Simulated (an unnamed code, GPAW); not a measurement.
# A Mn chain with an N atom bridging one bond: transmission at several levels

Aim: T(E), conductance and thermopower of a Mn chain with an N atom bridging one bond, and what cheaper settings cost in accuracy.

Main program and level: GPAW 26.7.0 and the unnamed code; unnamed-code plane waves; Landauer transmission by layers, zero bias, in the first sound run; inputs show where later runs differ.

This is a report of a sequence of runs, with most program output left out.

In doubt: warnings of the run leave room for a lower electronic state (step 2), so energies may not be the lowest and differences between runs may mislead.

## 1. Starting point

The cell holds 13 atoms: 12 Mn and 1 N. Cell: a = 9.000 Å, b = 9.000 Å, c = 30.200 Å, α = 90.0°, β = 90.0°, γ = 90.0°. Regions: left lead, 6 atoms (6 Mn); channel, 1 atom (1 N); right lead, 6 atoms (6 Mn). Vacuum lies along a and b. The structure is stacked along c, and the current runs across the ab planes.

## 2. Plane-wave reference (PBE)

Plane waves give the reference curve, free of the bias of atom-centred orbitals.

The input, input.yaml:

```yaml
crystal:
  lattice:
    - [9.0, 0.0, 0.0]
    - [0.0, 9.0, 0.0]
    - [0.0, 0.0, 30.2]
  atoms:
    - { symbol: Mn, position: [0.5, 0.5, 0.0413907285], spin: 4.0 }
    - { symbol: Mn, position: [0.5, 0.5, 0.1241721854], spin: 4.0 }
    - { symbol: Mn, position: [0.5, 0.5, 0.2069536424], spin: 4.0 }
    - { symbol: Mn, position: [0.5, 0.5, 0.2897350993], spin: 4.0 }
    - { symbol: Mn, position: [0.5, 0.5, 0.3725165563], spin: 4.0 }
    - { symbol: Mn, position: [0.5, 0.5, 0.4552980132], spin: 4.0 }
    - { symbol: "N", position: [0.628203196, 0.5, 0.5] }
    - { symbol: Mn, position: [0.5, 0.5, 0.5447019868], spin: 4.0 }
    - { symbol: Mn, position: [0.5, 0.5, 0.6274834437], spin: 4.0 }
    - { symbol: Mn, position: [0.5, 0.5, 0.7102649007], spin: 4.0 }
    - { symbol: Mn, position: [0.5, 0.5, 0.7930463576], spin: 4.0 }
    - { symbol: Mn, position: [0.5, 0.5, 0.8758278146], spin: 4.0 }
    - { symbol: Mn, position: [0.5, 0.5, 0.9586092715], spin: 4.0 }
magnetization:
  spin_polarized: true
kpoints:
  mp_grid: { grid: [1, 1, 3] }
hamiltonian:
  xc: pbe
scf:
  occupations: { method: fermi_dirac, width: 0.1 }
output:
  transmission:
    leads: [[0, 1]]
    e_range: [-2, 2]
    de: 0.05
    kmesh: [1, 1]
    reduced_basis: true
  write_potential: true
  write_density: true
  volumetric_format: npy
```

On the command line:

```console
dft run input.yaml --threads 2 --pin off --max-ram 4096MiB --backend cpu --events-out ev --progress --plain --runs-dir out
```

It took 71 min on 2 threads of Arm Neoverse V2, shared host; peak memory 3.2 GiB.

This step gave:

```yaml
free_energy: -47134.5865 eV
smearing_term_ts: 0.6389 eV
magnetization: 53.81 μB
absolute_magnetization: 54.13 μB
symmetry_operations: 4
lead_level: 0 eV from the Fermi level
transmission_at_the_fermi_level_spin_up: 0.9122
transmission_at_the_fermi_level_spin_down: 1.009
lead_channels_spin_up: 1
lead_channels_spin_down: 3
step_of_the_potential_along_the_lead: 11.7 meV
offset_of_the_lead: 0 Å
```

Each spin. Table of transmission, zone mean by energy, zero at the Fermi level:

```csv
energy (eV),"T, spin up","T, spin down"
-2.00,2.87,0.00929
-1.90,2.70,0.00543
-1.80,2.45,0.00224
-1.70,2.08,2.9e-4
-1.55,1.37,0.00132
-1.45,1.12,0.00612
-1.35,0.688,0.0160
-1.25,9.4e-4,0.0334
-1.15,0.256,0.0620
-1.05,0.754,0.107
-0.90,0.993,0.222
-0.85,1.000,0.276
-0.80,0.995,0.341
-0.70,0.971,0.500
-0.60,0.942,0.691
-0.50,0.916,0.881
-0.40,0.896,0.996
-0.25,0.881,0.960
-0.15,0.885,0.998
-0.05,0.900,1.01
0.00,0.912,1.01
0.05,0.927,1.00
0.15,0.964,1.10
0.25,0.996,1.38
0.30,0.999,1.52
0.40,0.930,1.78
0.50,0.683,1.94
0.60,0.317,2.04
0.70,0.0471,2.17
0.80,0.247,2.46
0.90,0.318,4.04
1.05,0.398,4.92
1.15,0.455,4.98
1.25,0.515,4.64
1.35,0.572,3.76
1.45,0.621,3.07
1.55,0.663,1.92
1.70,0.715,0.610
1.80,0.749,1.06
1.90,0.790,1.36
2.00,0.870,0.942
```

Each spin. The open channels, zone mean by energy, zero at the Fermi level:

```csv
energy (eV),"channels, spin up","channels, spin down"
-2.00,4,1
-1.85,4,1
-1.70,4,1
-1.60,4,1
-1.45,3,1
-1.30,1,1
-1.15,1,1
-1.05,1,1
-0.90,1,1
-0.75,1,1
-0.60,1,1
-0.50,1,1
-0.35,1,1
-0.20,1,3
-0.05,1,3
0.00,1,3
0.05,1,3
0.20,1,4
0.35,1,4
0.50,1,4
0.60,1,4
0.75,3,4
0.90,3,6
1.05,3,6
1.15,3,6
1.30,3,6
1.45,3,6
1.60,3,4
1.70,3,2
1.85,3,2
2.00,2,2
```

At 0.0000 eV from the Fermi level; k in fractions of b1, b2; points that symmetry leaves. k resolved, by row:

```csv
spin,k1,k2,weight,t_junction_0,channels_crystal_0
up,0,0,1,0.9122,1
dn,0,0,1,1.009,3
```

Crystal 0, spin up, k parallel (0, 0); distinct values, listed up to 1.5 1/Å. Table of Im kz of the slowest decaying states by energy, zero at the Fermi level:

```csv
energy (eV),decay 1 (Å⁻¹),decay 2 (Å⁻¹),decay 3 (Å⁻¹),decay 4 (Å⁻¹)
-2.0000,0.721,0.721,1.10,1.10
-1.7500,0.850,0.850,1.07,1.07
-1.5000,0.172,0.945,0.945,1.05
-1.2500,0.0936,0.0952,0.346,1.02
-1.0000,0.207,0.207,0.449,1.00
-0.7500,0.255,0.255,0.526,0.976
-0.5000,0.276,0.276,0.586,0.940
-0.2500,0.278,0.278,0.637,0.903
0.0000,0.262,0.262,0.680,0.864
0.2500,0.227,0.227,0.717,0.823
0.5000,0.163,0.163,0.750,0.781
0.7500,0.735,0.780,0.878,0.879
1.0000,0.687,0.806,0.846,0.863
1.2500,0.635,0.805,0.830,0.846
1.5000,0.579,0.761,0.828,0.828
1.7500,0.517,0.714,0.808,0.808
2.0000,0.0226,0.446,0.665,0.786
```

Crystal 0, spin up, k parallel (0, 0). The Re kz of states that move upwards by energy, zero at the Fermi level:

```csv
energy (eV),channel 1 (Å⁻¹),channel 2 (Å⁻¹),channel 3 (Å⁻¹),channel 4 (Å⁻¹)
-2.0000,-0.422,-0.421,0.604,0.847
-1.7500,-0.316,-0.315,0.673,0.995
-1.5000,-0.195,-0.194,0.726,-
-1.2500,0.769,-,-,-
-1.0000,0.808,-,-,-
-0.7500,0.845,-,-,-
-0.5000,0.879,-,-,-
-0.2500,0.912,-,-,-
0.0000,0.944,-,-,-
0.2500,0.976,-,-,-
0.5000,1.01,-,-,-
0.7500,0.0711,0.0716,1.04,-
1.0000,0.206,0.206,1.07,-
1.2500,0.291,0.291,1.10,-
1.5000,0.362,0.362,1.14,-
1.7500,0.426,0.426,1.18,-
2.0000,0.484,0.484,-,-
```

Crystal 0, spin dn, k parallel (0, 0); distinct values, listed up to 1.5 1/Å. Table of Im kz of the slowest decaying states by energy, zero at the Fermi level:

```csv
energy (eV),decay 1 (Å⁻¹),decay 2 (Å⁻¹),decay 3 (Å⁻¹),decay 4 (Å⁻¹)
-2.00,0.807,0.814,0.815,1.10
-1.85,0.780,0.781,0.782,1.09
-1.70,0.746,0.747,0.752,1.07
-1.50,0.696,0.696,0.713,1.04
-1.35,0.654,0.654,0.682,1.02
-1.20,0.609,0.609,0.649,1.00
-1.05,0.558,0.558,0.614,0.982
-0.90,0.501,0.502,0.576,0.961
-0.70,0.410,0.411,0.521,0.920
-0.55,0.322,0.323,0.474,0.887
-0.40,0.193,0.194,0.420,0.850
-0.25,0.358,0.811,0.835,0.867
-0.10,0.281,0.767,0.789,0.843
0.00,0.212,0.734,0.756,0.828
0.10,0.104,0.699,0.719,0.812
0.25,0.638,0.658,0.787,0.787
0.40,0.566,0.584,0.762,0.762
0.55,0.475,0.493,0.735,0.735
0.70,0.348,0.368,0.709,0.709
0.90,0.672,0.672,0.773,0.959
1.05,0.643,0.643,0.745,0.933
1.20,0.614,0.614,0.716,0.906
1.35,0.584,0.584,0.686,0.879
1.50,0.555,0.555,0.654,0.851
1.70,0.146,0.146,0.254,0.255
1.85,0.185,0.185,0.420,0.420
2.00,0.186,0.187,0.484,0.484
```

Crystal 0, spin dn, k parallel (0, 0). The Re kz of states that move upwards by energy, zero at the Fermi level:

```csv
energy (eV),channel 1 (Å⁻¹),channel 2 (Å⁻¹),channel 3 (Å⁻¹),channel 4 (Å⁻¹),channel 5 (Å⁻¹),channel 6 (Å⁻¹)
-2.00,0.413,-,-,-,-,-
-1.85,0.449,-,-,-,-,-
-1.70,0.483,-,-,-,-,-
-1.50,0.525,-,-,-,-,-
-1.35,0.554,-,-,-,-,-
-1.20,0.583,-,-,-,-,-
-1.05,0.610,-,-,-,-,-
-0.90,0.637,-,-,-,-,-
-0.70,0.671,-,-,-,-,-
-0.55,0.696,-,-,-,-,-
-0.40,0.720,-,-,-,-,-
-0.25,-1.08,-1.08,0.744,-,-,-
-0.10,-0.937,-0.936,0.768,-,-,-
0.00,-0.867,-0.867,0.783,-,-,-
0.10,-0.807,-0.807,0.798,-,-,-
0.25,-0.726,-0.726,0.205,0.821,-,-
0.40,-0.653,-0.653,0.310,0.844,-,-
0.55,-0.584,-0.584,0.390,0.866,-,-
0.70,-0.517,-0.517,0.459,0.889,-,-
0.90,-0.429,-0.429,0.166,0.195,0.541,0.919
1.05,-0.362,-0.361,0.413,0.422,0.598,0.942
1.20,-0.290,-0.290,0.583,0.588,0.653,0.966
1.35,-0.210,-0.210,0.707,0.744,0.746,0.990
1.50,-0.104,-0.104,0.761,0.928,0.930,1.02
1.70,0.834,1.05,-,-,-,-
1.85,0.891,1.09,-,-,-,-
2.00,0.950,1.14,-,-,-,-
```

The electrostatic potential energy of an electron (with the applied field's), less the Fermi level, planar mean oscillates, so the rows of the table below give means over windows of 2.52 Å about each position, cut where the curve ends. Its maxima inside the range that stand out by 2 % of the span (Å: eV): 2.5: 3.11, 5.0: 3.12, 7.5: 3.18, 10.1: 3.26, 12.6: 3.55, 14.5: 3.41, 15.7: 3.41, 17.6: 3.55, 20.1: 3.26, 22.6: 3.18, 25.2: 3.12, 27.7: 3.11. Its minima: 1.3: 1.57, 3.8: 1.58, 6.3: 1.61, 8.8: 1.69, 11.2: 1.83, 13.7: 2.28, 15.1: 3.16, 16.5: 2.28, 19.0: 1.83, 21.4: 1.69, 23.9: 1.61, 26.4: 1.58, 28.9: 1.57.

Electrostatic potential energy of an electron (with the applied field's), less the Fermi level, planar mean against z; means over each step:

```csv
z (Å),"electrostatic potential energy of an electron (with the applied field's), less the Fermi level, planar mean (eV)"
1.26,2.40
3.78,2.41
6.30,2.44
8.82,2.51
11.34,2.68
13.86,2.96
16.38,2.96
18.90,2.68
21.42,2.51
23.94,2.44
26.46,2.41
28.98,2.35
```

The valence density, planar mean (density) oscillates, so the rows of the table below give means over windows of 2.52 Å about each position, cut where the curve ends. Its maxima inside the range that stand out by 2 % of the span (Å: e/Å³): 1.3: 0.208, 3.8: 0.208, 6.3: 0.207, 8.8: 0.205, 11.2: 0.204, 13.7: 0.208, 15.1: 0.0700, 16.5: 0.208, 19.0: 0.204, 21.4: 0.205, 23.9: 0.207, 26.4: 0.208, 28.9: 0.208. Its minima: 2.5: 0.0146, 5.0: 0.0146, 7.5: 0.0147, 10.1: 0.0144, 12.6: 0.0145, 14.5: 0.0468, 15.7: 0.0468, 17.6: 0.0145, 20.1: 0.0144, 22.6: 0.0147, 25.2: 0.0146, 27.7: 0.0146.

Table of valence density, planar mean by z; means over each step:

```csv
z (Å),density (e/Å³),rho spin (e/Å³)
1.26,0.0736,0.0221
3.78,0.0736,0.0221
6.30,0.0735,0.0222
8.82,0.0735,0.0222
11.34,0.0734,0.0228
13.86,0.0861,0.0205
16.38,0.0852,0.0205
18.90,0.0734,0.0227
21.42,0.0736,0.0222
23.94,0.0735,0.0222
26.46,0.0736,0.0221
28.98,0.0781,0.0236
```

Site moment by atom:

```csv
atom,site moment (μB)
Mn1,3.89
Mn2,3.89
Mn3,3.89
Mn4,3.89
Mn5,3.95
Mn6,2.95
N7,-0.12
Mn8,2.95
Mn9,3.95
Mn10,3.89
Mn11,3.89
Mn12,3.89
Mn13,3.89
```

T at the Fermi level is 0.960 of 2 open channels a spin.

## 3. GPAW, dzp

Localised orbitals split the wire into layers that couple to their neighbours alone, which is what the Green's function method needs; double zeta with polarisation is the usual level for numbers.

This step: GPAW LCAO, PAW setups; Landauer transmission from Green's functions with principal layers (ASE), zero bias (GPAW 26.7.0).

The input, run.py:

```python
import json
import numpy as np
from ase import Atoms
from ase.transport.calculators import TransportCalculator
from gpaw import GPAW, FermiDirac
from gpaw.lcao.tools import get_lcao_hamiltonian
from scipy.linalg import eigh

# The junction with lead layers at both ends, along the third cell vector
device = Atoms(
    ['Mn', 'Mn', 'Mn', 'Mn', 'Mn', 'Mn', 'N', 'Mn', 'Mn', 'Mn', 'Mn', 'Mn', 'Mn'],
    positions=[
        [4.50000, 4.50000, 1.25000],
        [4.50000, 4.50000, 3.75000],
        [4.50000, 4.50000, 6.25000],
        [4.50000, 4.50000, 8.75000],
        [4.50000, 4.50000, 11.25000],
        [4.50000, 4.50000, 13.75000],
        [5.65383, 4.50000, 15.10000],
        [4.50000, 4.50000, 16.45000],
        [4.50000, 4.50000, 18.95000],
        [4.50000, 4.50000, 21.45000],
        [4.50000, 4.50000, 23.95000],
        [4.50000, 4.50000, 26.45000],
        [4.50000, 4.50000, 28.95000]],
    cell=[[9.0, 0.0, 0.0], [0.0, 9.0, 0.0], [0.0, 0.0, 30.2]],
    pbc=True,
    magmoms=[4.0, 4.0, 4.0, 4.0, 4.0, 4.0, 0.0, 4.0, 4.0, 4.0, 4.0, 4.0, 4.0])

# One principal layer of the lead: the first 4 atoms of the device
lead = Atoms(
    ['Mn', 'Mn', 'Mn', 'Mn'],
    positions=[
        [4.50000, 4.50000, 1.25000],
        [4.50000, 4.50000, 3.75000],
        [4.50000, 4.50000, 6.25000],
        [4.50000, 4.50000, 8.75000]],
    cell=[[9.0, 0.0, 0.0], [0.0, 9.0, 0.0], [0.0, 0.0, 10.0]],
    pbc=True,
    magmoms=[4.0, 4.0, 4.0, 4.0])

settings = dict(mode='lcao', basis='dzp', xc='PBE', h=0.18,
                occupations=FermiDirac(0.1), maxiter=250,
                mixer=dict(beta=0.05, nmaxold=8, weight=100.0),
                convergence=dict(density=0.0001))
energies = np.arange(-2, 2 + 1e-9, 0.05)
eta = 0.0001
n1, n2 = 1, 1
# k and -k transmit alike, so half of the mesh across the current serves
mesh = [(i, j) for i in range(n1) for j in range(n2) if (i, j) <= (-i % n1, -j % n2)]
weights = np.array([1 if (i, j) == (-i % n1, -j % n2) else 2 for i, j in mesh]) / (n1 * n2)

# [... helper functions left out ...]
fermi_lead = ground_state(lead, (1, 1, 11), 'lead.txt')
fermi_device = ground_state(device, (1, 1, 3), 'device.txt')
# [... loop over the mesh left out, but for ...]
        # Shift the lead onto the potential of the device's first layer
        shift = ((H[:, 0, 0] - H0[:, 0, 0]) / S0[0, 0]).real.mean()
# [...]
kT = 8.617333e-5 * 300
bias = [0.1, 0.2, 0.5, 1.0, 1.5, 2.0]
# [... integrals and printing left out ...]
```

On the command line:

```console
OMP_NUM_THREADS=1 OPENBLAS_NUM_THREADS=2 python run.py
```

Numbers from this step:

| Property | Result |
| --- | --- |
| conductance | 1.113 G₀ |
| largest coupling past the next principal layer | 2.53e-7 eV |
| largest misfit of the first principal layer | 0.1032 eV |
| shift that aligns the lead | -0.002060 eV |
| basis functions of the junction | 361 |
| basis functions of a principal layer | 116 |
| transmission at the Fermi level, spin up | 0.9464 |
| transmission at the Fermi level, spin down | 1.055 |

Each spin. Table of transmission, zone mean by energy, zero at the Fermi level:

```csv
energy (eV),"T, spin up","T, spin down"
-2.000,2.85,0.00559
-1.800,2.14,4.7e-4
-1.600,1.20,0.00187
-1.400,0.144,0.0159
-1.200,0.471,0.0555
-1.000,0.990,0.145
-0.950,0.999,0.179
-0.800,0.975,0.320
-0.600,0.926,0.607
-0.400,0.896,0.926
-0.200,0.899,0.912
0.000,0.946,1.05
0.200,0.997,1.54
0.400,0.421,1.82
0.600,0.447,1.93
0.800,0.544,2.12
1.000,0.621,2.52
1.200,0.683,4.70
1.250,0.698,4.96
1.400,0.742,2.46
1.600,0.811,1.06
1.800,0.886,0.986
2.000,0.905,0.972
```

Not self-consistent under bias; the bias window is split evenly. Table of current through one cell, from the zero-bias transmission by bias:

```csv
bias (V),"current through one cell, from the zero-bias transmission (μA)"
0.100,8.70
0.200,17.4
0.500,42.7
1.000,83.3
1.500,121
2.000,161
```

The transmission of the three most open eigenchannels by energy, zero at the Fermi level:

```csv
energy (eV),channel 1 up,channel 2 up,channel 3 up,channel 1 down,channel 2 down,channel 3 down
-2.00,0.993,0.821,0.810,0.00559,6.0e-10,2.1e-10
-1.85,0.837,0.780,0.604,0.00129,5.8e-10,1.1e-10
-1.70,0.803,0.376,0.280,8.1e-5,3.0e-9,5.3e-10
-1.50,0.673,0.160,0.115,0.00670,6.9e-10,4.1e-10
-1.35,0.0190,3.4e-8,6.4e-10,0.0227,6.4e-10,3.7e-10
-1.20,0.471,6.3e-10,1.4e-10,0.0555,6.2e-10,3.4e-10
-1.05,0.957,6.1e-10,1.3e-10,0.116,6.1e-10,3.3e-10
-0.90,0.996,6.0e-10,1.3e-10,0.219,6.0e-10,3.1e-10
-0.70,0.949,5.8e-10,1.3e-10,0.450,5.8e-10,2.9e-10
-0.55,0.916,5.7e-10,1.2e-10,0.692,5.7e-10,2.8e-10
-0.40,0.896,5.6e-10,1.2e-10,0.926,5.4e-10,2.6e-10
-0.25,0.894,5.4e-10,1.2e-10,0.983,4.6e-10,2.2e-10
-0.10,0.917,5.3e-10,1.2e-10,0.995,0.120,0.0171
0.00,0.946,5.2e-10,1.1e-10,0.994,0.0595,0.00153
0.10,0.982,5.1e-10,1.1e-10,0.985,0.318,0.0528
0.25,0.968,5.0e-10,1.1e-10,0.988,0.370,0.241
0.40,0.421,2.0e-9,8.5e-10,0.994,0.425,0.372
0.55,0.369,0.0253,0.0231,0.996,0.455,0.444
0.70,0.415,0.0569,0.0255,0.995,0.516,0.501
0.90,0.474,0.0931,0.0181,0.984,0.654,0.564
1.05,0.514,0.112,0.0113,0.953,0.828,0.408
1.20,0.552,0.125,0.00561,0.978,0.868,0.851
1.35,0.593,0.132,0.00194,0.979,0.864,0.750
1.50,0.640,0.134,2.8e-4,0.650,0.617,0.104
1.70,0.761,0.127,2.6e-8,0.546,0.00879,5.4e-10
1.85,0.774,0.115,2.9e-10,0.736,0.337,5.4e-10
2.00,0.804,0.101,2.9e-10,0.972,5.1e-10,5.1e-10
```

Site moment by atom:

```csv
atom,site moment (μB)
Mn1,4.00
Mn2,3.99
Mn3,4.00
Mn4,4.00
Mn5,4.08
Mn6,3.70
N7,-0.08
Mn8,3.70
Mn9,4.08
Mn10,4.00
Mn11,4.00
Mn12,3.99
Mn13,4.00
```

At the Fermi level T is 1.00 against 0.960 in plane waves. Couplings past the next layer reach 2.5e-7 eV, small enough to drop; the matrix elements of the cell's first layer differ from the bulk lead's by up to 0.10 eV. That layer keeps its own values in the calculation, and only beyond it is the lead taken as perfect. The Fermi levels of lead and junction count from different zeros of potential, one for each periodic cell; with both set to zero, the small remaining shift is what aligns them. By hand: G = 1.113 × 77.48 μS = 86.3 μS, a resistance of 11.6 kΩ; at 0.1 V a linear junction would pass 8.63 μA, and the integral over the bias window gives 8.70 μA.

(Part 1 of 2 ends here.)

[Logs are printed without paths, hosts, clocks, repeated set-up lines and the standing remarks that a program may print on its own settings, such as how far it seeks lower states.]

[Hosts, paths, dates, database ids (printed as entryN), source tags and the programs' standing remarks are cut or masked in the printed files.]
